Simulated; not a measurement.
# BiPbSeOF: complex band structure

Aim: relax a made-up compound, BiPbSeOF, and see how good a tunnel barrier it would be. It is built by putting Se for part of the O in the BiPbO2F structure of space group Cm, with the volume rescaled by atomic radii. The parent structure comes from the Materials Project.

Program: an electronic-structure code. Level of theory: PBE DFT, plane waves, PAW files, in the first sound run; inputs show where later runs differ. Results are calculated unless marked as measured.

The structure was built from a prototype and need not be the compound's stable phase.

### 1. Starting point

The structure is monoclinic, space group Cm (No. 8). The conventional cell has a = 7.332 Å, b = 4.244 Å, c = 6.895 Å, α = 90.00°, β = 90.98°, γ = 90.00°. Nearest to Bi lie 1 O at 2.35 Å and 3 Se at 2.52 to 2.53 Å. Pb has 1 Se at 2.51 Å and 3 O at 2.55 to 2.57 Å nearest. Nearest to Se lie 1 Pb at 2.51 Å and 3 Bi at 2.52 to 2.53 Å. Nearest to O lie 1 Bi at 2.35 Å and 3 Pb at 2.55 to 2.57 Å. Nearest to F lie 3 Bi at 2.78 to 2.79 Å. It derives from BiPbO2F. Se for part of the O in the BiPbO2F structure of space group Cm. Farther neighbours and most contacts between anions are not listed.

### 2. Relaxing the new crystal

The substituted atoms don't fit the parent's cell, so cell and atoms relax together. A small smearing keeps the run stable in case the gap closes on the way.

Contents of input.yaml:

```yaml
crystal:
  lattice:
    - [3.6659269026, -2.1221680278, 0.0]
    - [3.6659269026, 2.1221680278, 0.0]
    - [-0.1176666951, 0.0, 6.8936324539]
  atoms:
    - { symbol: Bi, position: [0.701788, 0.701788, 0.291957] }
    - { symbol: Pb, position: [0.378059, 0.378059, 0.744991] }
    - { symbol: Se, position: [0.370593, 0.370593, 0.381471] }
    - { symbol: O, position: [0.707939, 0.707939, 0.63236] }
    - { symbol: F, position: [0.033344, 0.033344, 0.098521] }
kpoints:
  mp_grid: { grid: [6, 6, 4] }
scf:
  occupations: { method: gaussian, width: 0.03 }
hamiltonian:
  xc: pbe
output:
  forces: true
  stress: true
relax:
  f_tol: 0.02
  max_steps: 60
  cell: {}
```

The run is started by

```bash
$ dft run input.yaml --threads 2 --pin off --max-ram 4096MiB --backend cpu --events-out ev --progress --plain --runs-dir out
```

Numbers of over 12 decimals in the logs are rounded to 6 here.

What it wrote:

```text
Engine: dft, aarch64-unknown-linux-gnu
Pseudopotentials: kind: paw
Pseudopotential: Bi, paw, valence charge 15, recommended cutoff 420 eV (normal), Bi.paw
Pseudopotential: Pb, paw, valence charge 14, recommended cutoff 420 eV (normal), Pb.paw
Pseudopotential: Se, paw, valence charge 16, recommended cutoff 420 eV (normal), Se.paw
Pseudopotential: O, paw, valence charge 6, recommended cutoff 420 eV (normal), O.paw
Pseudopotential: F, paw, valence charge 7, recommended cutoff 420 eV (normal), F.paw
Functional definition: PBE
  parameter kappa = 0.804
  parameter beta = 0.066725
  exchange = pbe_x(kappa = kappa, mu = beta*pi^2/3)
  correlation = pbe_c(beta = beta)
Crystal: 5 atoms, lattice volume = 107.261 Å³
Basis set: ecut = 420 eV, 2079 PW (Γ), exchange–correlation on 60×60×96 points (8 copies of the dense FFT grid, shifted against one another)
Bands: 35, of which v1, the nominal top of the filled ones, is band 29 counted from 1 (28 counted from 0)
Symmetry: 2 space group operations
Space group: Cm (ITA 8), of the structure as read, at distance tolerance 4.8e-5 Å
k-points: 47 of 144 (time reversal used)
Non-local potential: Bi, projectors of the file, l = 0: 2, l = 1: 2, l = 2: 2, l = 3: 2
Non-local potential: Pb, projectors of the file, l = 0: 2, l = 1: 2, l = 2: 2, l = 3: 2
Non-local potential: Se, projectors of the file, l = 0: 2, l = 1: 2, l = 2: 3, l = 3: 1
Non-local potential: O, projectors of the file, l = 0: 2, l = 1: 2, l = 2: 1
Non-local potential: F, projectors of the file, l = 0: 2, l = 1: 2, l = 2: 1
PAW form: soft (Blöchl's): semilocal exchange-correlation on the pseudo side does not see the compensation charge
PAW one-centre angular grid: Bi, 590 points (default); XC on 64 Gauss nodes
PAW one-centre angular grid: Pb, 590 points (default); XC on 64 Gauss nodes
PAW one-centre angular grid: Se, 590 points (default); XC on 64 Gauss nodes
PAW one-centre angular grid: O, 110 points (default); XC on 64 Gauss nodes
PAW one-centre angular grid: F, 110 points (default); XC on 64 Gauss nodes
Initial density: superposition of atomic densities (neutral atoms: chi_scale 0, normalization atom), corrected by the library's trained network
Initial wavefunctions: pseudopotential atomic-orbital guess
Functional: x = pbe(κ = 0.804, μ = 0.219515), c = pbe(β = 0.066725)
SCF iter   1: F=—  HF=-31145.731517 eV  |F-HF|=—  |Δ(HF+E_count)|=         —  Δρ=4.30e-3  dr2=2.59e-2  ethr=1.77e-3  ⟨swp⟩=8.2  Hψ=8042  notcnv=0
preconditioner: auto → Resta (q_TF=auto, 2.463 Å⁻¹)  ε∞=3.3  [insulator: Δε(μ)=1.555 eV  Ē_g=16.212 eV  σ=0.030 eV  W_gap=1.00  n_scr=22 (ndim 8)  ℏωp=24.8 eV  f_vac=0.119  D(μ)=0.00/eV (n_scr^D=0)  ε∞_Penn≈3.3]
SCF iter   2: F=—  HF=-31145.729369 eV  |F-HF|=—  |Δ(HF+E_count)|=   2.15e-3  Δρ=3.53e-3  dr2=9.45e-3  ethr=4.46e-5  ⟨swp⟩=2.7  Hψ=3121  notcnv=0  defer=81
SCF iter   3: F=—  HF=-31145.728037 eV  |F-HF|=—  |Δ(HF+E_count)|=   1.33e-3  Δρ=9.77e-4  dr2=9.04e-4  ethr=1.63e-5  ⟨swp⟩=2.0  Hψ=2595  notcnv=0  defer=81
SCF iter   4: F=—  HF=-31145.728416 eV  |F-HF|=—  |Δ(HF+E_count)|=   3.80e-4  Δρ=6.91e-4  dr2=4.25e-4  ethr=1.56e-6  ⟨swp⟩=2.0  Hψ=2457  notcnv=0  defer=81
SCF iter   5: F=—  HF=-31145.728387 eV  |F-HF|=—  |Δ(HF+E_count)|=   2.88e-5  Δρ=1.19e-4  dr2=1.50e-5  ethr=7.32e-7  ⟨swp⟩=2.0  Hψ=2416  notcnv=0  defer=81
SCF iter   6: F=—  HF=-31145.728418 eV  |F-HF|=—  |Δ(HF+E_count)|=   3.06e-5  Δρ=4.98e-5  dr2=3.38e-6  ethr=2.59e-8  ⟨swp⟩=3.0  Hψ=2927  notcnv=0  defer=81
SCF iter   7: F=—  HF=-31145.728423 eV  |F-HF|=—  |Δ(HF+E_count)|=   5.36e-6  Δρ=1.70e-5  dr2=6.12e-7  ethr=5.84e-9  ⟨swp⟩=2.0  Hψ=2081  notcnv=0  defer=81
SCF iter   8: F=-31145.728424 eV  HF=-31145.728424 eV  |F-HF|=1.19e-8  |Δ(HF+E_count)|=   5.08e-7  Δρ=5.60e-6  dr2=4.14e-8  ethr=1.72e-10  ⟨swp⟩=3.8  Hψ=6800  notcnv=0
SCF 1 converged in 8 iterations: F = -31145.728424 eV  dr2 = 4.14e-8
  greatest PAW one-centre occupation: 1.000 electrons in one spin orbital (limit 2), on the Se atom at site 2 (counted from 0), in its partial waves of l = 2
relax step   1: F+E_penalty+E_count = -31145.72842397 eV  Δ(F+E_penalty+E_count) = +0.000e0 eV  max|allowed force component| = 2.721e0 eV/Å  Δτ_max = 0.0000 Å  P = +14.356 GPa  Ω = 107.261 Å³  (8 SCF iters, dr2 threshold 1.00e-7 eV, accepted)
Crystal: 5 atoms, lattice volume = 118.459 Å³
Basis set: ecut = 420 eV, 2325 PW (Γ), exchange–correlation on 60×60×96 points (8 copies of the dense FFT grid, shifted against one another)
Initial density: handed on by an earlier stage of this run
Initial wavefunctions: those handed on with the density
iter 1 solved again at ethr=8.40e-4 eV; its pass at ethr=3.10e-3 eV (dr2=4.87e-1 eV) is discarded
SCF iter   1: F=—  HF=-31146.696096 eV  |F-HF|=—  |Δ(HF+E_count)|=         —  Δρ=1.80e-2  dr2=4.91e-1  ethr=8.40e-4  ⟨swp⟩=1.0  Hψ=9754  notcnv=0
preconditioner: auto → Resta (q_TF=auto, 2.422 Å⁻¹)  ε∞=3.3  [insulator: Δε(μ)=0.885 eV  Ē_g=15.479 eV  σ=0.030 eV  W_gap=1.00  n_scr=24 (ndim 8)  ℏωp=23.6 eV  f_vac=0.120  D(μ)=0.00/eV (n_scr^D=0)  ε∞_Penn≈3.3]
SCF iter   2: F=—  HF=-31146.629011 eV  |F-HF|=—  |Δ(HF+E_count)|=   6.71e-2  Δρ=1.17e-2  dr2=1.46e-1  ethr=8.40e-4  ⟨swp⟩=3.0  Hψ=3036  notcnv=0
SCF iter   3: F=—  HF=-31146.612711 eV  |F-HF|=—  |Δ(HF+E_count)|=   1.63e-2  Δρ=6.39e-3  dr2=4.71e-2  ethr=2.52e-4  ⟨swp⟩=2.0  Hψ=2571  notcnv=0  defer=77
SCF iter   4: F=—  HF=-31146.609351 eV  |F-HF|=—  |Δ(HF+E_count)|=   3.36e-3  Δρ=2.96e-3  dr2=1.08e-2  ethr=8.12e-5  ⟨swp⟩=2.0  Hψ=1949  notcnv=0  defer=77
SCF iter   5: F=—  HF=-31146.609081 eV  |F-HF|=—  |Δ(HF+E_count)|=   2.70e-4  Δρ=1.18e-3  dr2=1.78e-3  ethr=1.86e-5  ⟨swp⟩=2.0  Hψ=2339  notcnv=0  defer=77
SCF iter   6: F=—  HF=-31146.609485 eV  |F-HF|=—  |Δ(HF+E_count)|=   4.04e-4  Δρ=3.01e-4  dr2=1.85e-4  ethr=3.06e-6  ⟨swp⟩=2.0  Hψ=2371  notcnv=0  defer=77
SCF iter   7: F=—  HF=-31146.609714 eV  |F-HF|=—  |Δ(HF+E_count)|=   2.29e-4  Δρ=8.69e-5  dr2=1.86e-5  ethr=3.18e-7  ⟨swp⟩=2.0  Hψ=2731  notcnv=0  defer=77
SCF iter   8: F=—  HF=-31146.609750 eV  |F-HF|=—  |Δ(HF+E_count)|=   3.59e-5  Δρ=4.62e-5  dr2=3.98e-6  ethr=3.21e-8  ⟨swp⟩=2.0  Hψ=2937  notcnv=0  defer=77
SCF iter   9: F=-31146.609758 eV  HF=-31146.609757 eV  |F-HF|=1.13e-6  |Δ(HF+E_count)|=   6.92e-6  Δρ=1.80e-5  dr2=3.76e-7  ethr=8.62e-10  ⟨swp⟩=3.9  Hψ=7656  notcnv=0
SCF 2 converged in 9 iterations: F = -31146.609758 eV  dr2 = 3.76e-7
[...]
relax step  29: F+E_penalty+E_count = -31147.98838113 eV  Δ(F+E_penalty+E_count) = +3.523e-2 eV  max|allowed force component| = 5.356e-1 eV/Å  Δτ_max = 0.1162 Å  P = -0.180 GPa  Ω = 136.093 Å³  energy of the carried Pulay correction = -8.688e-3 eV  (8 SCF iters, dr2 threshold 5.00e-7 eV, rejected (line search))
relax step  30: F+E_penalty+E_count = -31148.01602631 eV  Δ(F+E_penalty+E_count) = +7.588e-3 eV  max|allowed force component| = 2.510e-1 eV/Å  Δτ_max = 0.0959 Å  P = -0.117 GPa  Ω = 133.761 Å³  energy of the carried Pulay correction = -4.997e-3 eV  (14 SCF iters, rejected (line search))
relax step  31: F+E_penalty+E_count = -31148.02977664 eV  Δ(F+E_penalty+E_count) = -6.162e-3 eV  max|allowed force component| = 4.784e-2 eV/Å  Δτ_max = 0.0360 Å  P = -0.007 GPa  Ω = 135.806 Å³  energy of the carried Pulay correction = -8.246e-3 eV  (12 SCF iters, accepted)
relax step  32: F+E_penalty+E_count = -31148.03163639 eV  Δ(F+E_penalty+E_count) = -1.860e-3 eV  max|allowed force component| = 3.842e-2 eV/Å  Δτ_max = 0.0279 Å  P = +0.073 GPa  Ω = 134.863 Å³  energy of the carried Pulay correction = -6.727e-3 eV  (7 SCF iters, dr2 threshold 1.43e-7 eV, accepted)
relax step  33: F+E_penalty+E_count = -31148.03175919 eV  Δ(F+E_penalty+E_count) = -1.228e-4 eV  max|allowed force component| = 3.311e-3 eV/Å  Δτ_max = 0.0128 Å  P = +0.017 GPa  Ω = 135.207 Å³  energy of the carried Pulay correction = -7.260e-3 eV  (7 SCF iters, dr2 threshold 9.22e-8 eV, accepted)
relax step  34: F+E_penalty+E_count = -31148.08756494 eV  Δ(F+E_penalty+E_count) = -5.581e-2 eV  max|allowed force component| = 8.024e-3 eV/Å  Δτ_max = 0.0000 Å  P = +0.480 GPa  Ω = 135.207 Å³  stress off target by 1.20e0 GPa  SCF on the basis re-selected at this cell (its energy is not comparable with the rows above)  (9 SCF iters)
relax step  35: F+E_penalty+E_count = -31148.10204148 eV  Δ(F+E_penalty+E_count) = -1.448e-2 eV  max|allowed force component| = 8.238e-2 eV/Å  Δτ_max = 0.0501 Å  P = +0.017 GPa  Ω = 137.363 Å³  energy of the carried Pulay correction = -3.031e-3 eV  (8 SCF iters, dr2 threshold 5.00e-7 eV, accepted)
relax step  36: F+E_penalty+E_count = -31148.10247345 eV  Δ(F+E_penalty+E_count) = -4.320e-4 eV  max|allowed force component| = 3.095e-2 eV/Å  Δτ_max = 0.0156 Å  P = -0.050 GPa  Ω = 138.394 Å³  energy of the carried Pulay correction = -4.516e-3 eV  (6 SCF iters, dr2 threshold 4.24e-7 eV, accepted)
relax step  37: F+E_penalty+E_count = -31148.10277119 eV  Δ(F+E_penalty+E_count) = -2.977e-4 eV  max|allowed force component| = 5.695e-3 eV/Å  Δτ_max = 0.0124 Å  P = +0.017 GPa  Ω = 138.317 Å³  energy of the carried Pulay correction = -4.409e-3 eV  (6 SCF iters, dr2 threshold 5.99e-8 eV, accepted)
relax step  38: F+E_penalty+E_count = -31148.10955906 eV  Δ(F+E_penalty+E_count) = -6.788e-3 eV  max|allowed force component| = 5.400e-3 eV/Å  Δτ_max = 0.0000 Å  P = +0.051 GPa  Ω = 138.317 Å³  stress off target by 1.57e-1 GPa  SCF on the basis re-selected at this cell (its energy is not comparable with the rows above)  (9 SCF iters)
relax step  39: F+E_penalty+E_count = -31148.10945874 eV  Δ(F+E_penalty+E_count) = +1.003e-4 eV  max|allowed force component| = 8.010e-3 eV/Å  Δτ_max = 0.0075 Å  P = +0.021 GPa  Ω = 138.686 Å³  energy of the carried Pulay correction = -4.762e-4 eV  (7 SCF iters, dr2 threshold 6.16e-8 eV, accepted)
iter 1 solved again at ethr=2.48e-8 eV; its pass at ethr=3.10e-3 eV (dr2=1.44e-5 eV) is discarded
SCF iter   1: F=—  HF=-31148.109130 eV  |F-HF|=—  |Δ(HF+E_count)|=         —  Δρ=1.01e-4  dr2=4.64e-7  ethr=2.48e-8  ⟨swp⟩=4.0  Hψ=12556  notcnv=0
preconditioner: auto → Resta (q_TF=auto, 2.359 Å⁻¹)  ε∞=2.9  [insulator: Δε(μ)=1.644 eV  Ē_g=15.664 eV  σ=0.030 eV  W_gap=1.00  n_scr=28 (ndim 8)  ℏωp=21.8 eV  f_vac=0.196  D(μ)=0.00/eV (n_scr^D=0)  ε∞_Penn≈2.9]
SCF iter   2: F=—  HF=-31148.109780 eV  |F-HF|=—  |Δ(HF+E_count)|=   6.50e-4  Δρ=5.09e-5  dr2=1.75e-7  ethr=8.00e-10  ⟨swp⟩=2.0  Hψ=2773  notcnv=0
SCF iter   3: F=—  HF=-31148.109958 eV  |F-HF|=—  |Δ(HF+E_count)|=   1.78e-4  Δρ=2.13e-5  dr2=6.40e-8  ethr=3.02e-10  ⟨swp⟩=2.0  Hψ=2491  notcnv=0
SCF iter   4: F=—  HF=-31148.109992 eV  |F-HF|=—  |Δ(HF+E_count)|=   3.41e-5  Δρ=3.12e-6  dr2=9.88e-9  ethr=1.10e-10  ⟨swp⟩=2.0  Hψ=2491  notcnv=0
SCF iter   5: F=—  HF=-31148.109992 eV  |F-HF|=—  |Δ(HF+E_count)|=   1.77e-7  Δρ=7.81e-7  dr2=1.26e-9  ethr=1.70e-11  ⟨swp⟩=2.0  Hψ=2537  notcnv=0
SCF iter   6: F=—  HF=-31148.109992 eV  |F-HF|=—  |Δ(HF+E_count)|=   1.92e-9  Δρ=3.63e-7  dr2=3.83e-10  ethr=2.18e-12  ⟨swp⟩=2.0  Hψ=2119  notcnv=0
SCF iter   7: F=—  HF=-31148.109992 eV  |F-HF|=—  |Δ(HF+E_count)|=   1.09e-9  Δρ=1.64e-7  dr2=6.10e-11  ethr=1.00e-12  ⟨swp⟩=2.0  Hψ=2151  notcnv=0
SCF iter   8: F=-31148.109992 eV  HF=-31148.109992 eV  |F-HF|=1.09e-11  |Δ(HF+E_count)|=  1.16e-10  Δρ=5.21e-8  dr2=3.78e-12  ethr=1.00e-12  ⟨swp⟩=4.8  Hψ=5458  notcnv=0
SCF 40 converged in 8 iterations: F = -31148.109992 eV  dr2 = 3.78e-12
relax step  40: F+E_penalty+E_count = -31148.10999243 eV  Δ(F+E_penalty+E_count) = -5.337e-4 eV  max|allowed force component| = 8.001e-3 eV/Å  Δτ_max = 0.0000 Å  P = +0.023 GPa  Ω = 138.686 Å³  stress off target by 4.93e-2 GPa  SCF on the basis re-selected at this cell (its energy is not comparable with the rows above)  (8 SCF iters)
basis re-selected at this cell: Δ(F+E_penalty+E_count) = -5.337e-4 eV, ΔP = +0.002 GPa vs the last step (what re-selecting the basis moved, of the pressure what is left beyond the Pulay correction that the steps carried, after the strain that the cell walked since its last selection, with what the two solves' SCF thresholds leave and, on support functions, any second-order correction that the steps lacked; it is no m [...]
SCF converged after 8 iterations
Free energy (F): -31148.109992 eV
Harris-Foulkes:  -31148.109992 eV  (|F-HF|=1.09e-11)
Internal energy: -31148.109992 eV  (E = F + TS)
E sigma→0 (E₀):  -31148.109992 eV
Fermi energy:    5.802150 eV
--- Per-component energies (eV) ---
  E_band       = -736.863528
  E_kinetic    = 1084.406096
  E_local      = -7138.136156  (includes V_loc(G=0)·N_el)
  E_nonlocal   = 438.523494
  E_hartree    = 2973.671969
  E_xc         = -629.122139
  E_vxc        = -569.632758  (∫ρ·V_xc dr)
  E_paw        = -23335.872695  (= ΣΔE_a)
  E_vpaw       = -499.371701  (= ΣTr[D̂ρ^β])
  E_aug_tail   = 0.003455  (compensation charges beyond the density's cutoff)
  E_ewald      = -4541.584017
  E_smearing   = -0.000000  (= −TS)
  E_closure    = 0.000000  (closes the sum)
  Σ components = -31148.109992   (vs F -31148.109992, Δ=0.00e0)
--- Forces (eV/Å), atoms counted from 1 ---
  atom   1  Bi     0.00374143     0.00000000    -0.00655014
  atom   2  Pb    -0.00389845     0.00000000    -0.00095909
  atom   3  Se    -0.00082384     0.00000000    -0.00139429
  atom   4  O     -0.00165026     0.00000000     0.00800132
  atom   5  F      0.00263055     0.00000000     0.00090152
  max |Σ_I F_I| component: 6.73e-7 eV/Å
--- Stress (GPa, compression-positive) ---
        0.017719       0.000000       0.008320
        0.000000       0.004941       0.000000
        0.008320       0.000000       0.047083
  P = ⅓ Tr σ = 0.0232 GPa (0.232 kbar)
--- Relaxed structure (36 steps of the walk, 32 accepted, 4 SCFs on fresh bases) ---
  F+E_penalty+E_count = -31148.10999243 eV   max|allowed force component| = 8.001e-3 eV/Å   (the final SCF, on the basis selected at the relaxed cell)
  cell:  # Å, volume = 138.6861 Å³
    - [4.561556, -2.322407, 0.644103]
    - [4.561556, 2.322407, 0.644103]
    - [1.064796, -5.027143070076071e-17, 6.695984]
  atoms:
    - { symbol: Bi, position: [0.749120, 0.749120, 0.365283] }
    - { symbol: Pb, position: [0.418162, 0.418162, 0.839853] }
    - { symbol: Se, position: [0.436731, 0.436731, 0.313775] }
    - { symbol: O, position: [0.664807, 0.664807, 0.682088] }
    - { symbol: F, position: [-0.077098, -0.077098, -0.051699] }
```

Elapsed: 6.8 min, on 2 threads of Arm Neoverse V2, shared host; peak memory 0.53 GiB.

Step by step (22 of 40):

```
step  energy less that of the first step (eV)  largest force component (eV/Å)  pressure (GPa)  volume (Å³)
   1                                   0.0000                          2.7213           14.36       107.26
   3                                  -0.9663                          0.5959           -0.57       117.43
   5                                  -1.1082                          0.7603            1.28       109.57
   7                                  -1.2485                          0.6832            0.67       112.73
   8                                  -1.3796                          0.6013            1.36       114.84
  10                                  -1.7086                          0.7169            2.29       121.54
  12                                  -1.7196                          0.7271           -1.30       127.79
  14                                  -1.9237                          0.1915           -0.12       127.95
  16                                  -1.9594                          0.1002            0.33       129.15
  18                                  -1.9600                          0.0141           -0.06       130.92
 20*                                  -2.1467                          0.0075            1.79       130.73
  21                                  -2.2196                          0.0588            0.80       133.75
  23                                  -2.2550                          0.0723           -0.07       138.69
  25                                  -2.2582                          0.0367           -0.03       139.15
  27                                  -2.2771                          0.2200            0.01       137.50
  29                                  -2.2600                          0.5356           -0.18       136.09
  31                                  -2.3014                          0.0478           -0.01       135.81
  33                                  -2.3033                          0.0033            0.02       135.21
 34*                                  -2.3591                          0.0080            0.48       135.21
  36                                  -2.3740                          0.0310           -0.05       138.39
 38*                                  -2.3811                          0.0054            0.05       138.32
 40*                                  -2.3816                          0.0080            0.02       138.69
```

Relaxation steps marked * repeat the geometry before them on a plane-wave basis chosen anew for their cell, so energy and pressure can jump there. Other such steps can lie between the rows shown. Relaxation steps 6, 12, 29, 30 were tried and not accepted.

The run keeps the 2 symmetry operations that it works with, so distortions that break them were not tested.

```
     cell as run  before  after   change
           a (Å)   4.236  5.159  +21.8 %
           b (Å)   4.236  5.159  +21.8 %
           c (Å)   6.895  6.780   -1.7 %
           α (°)   90.85  74.80  -17.7 %
           β (°)   90.85  74.80  -17.7 %
           γ (°)   60.13  53.51  -11.0 %
volume (Å³/atom)   21.45  27.74  +29.3 %
```

The atoms that moved most (Å, as changes of fractional coordinates times the final cell):

```
atom      dx     dy      dz  length
  F5  -1.168  0.000  -1.148   1.637
 Pb2   0.467  0.000   0.687   0.831
 Bi1   0.510  0.000   0.552   0.751
 Se3   0.531  0.000  -0.368   0.646
  O4  -0.341  0.000   0.277   0.439
```

The relaxed structure:

```xyz
5
Lattice="4.5616 -2.3224 0.6441 4.5616 2.3224 0.6441 1.0648 0.0000 6.6960" Properties=species:S:1:pos:R:3 pbc="T T T"
Bi    7.2233    0.0000    3.4109
Pb    4.7092    0.0000    6.1623
Se    4.3185    0.0000    2.6636
O     6.7914    0.0000    5.4237
F    -0.7584    0.0000   -0.4455
```

Numbers from this step:

* free energy: -31148.1100 eV
* Fermi energy: 5.802 eV
* pressure: 0.02325 GPa

The largest force component on a free atom ends at 0.0080 eV/Å.

(Continued in part 2 of 3.)

[Logs are printed without paths, hosts, clocks, repeated set-up lines and the standing remarks that a program may print on its own settings, such as how far it seeks lower states.]

[Hosts, paths, dates, database ids (printed as entryN), source tags and the programs' standing remarks are cut or masked in the printed files.]
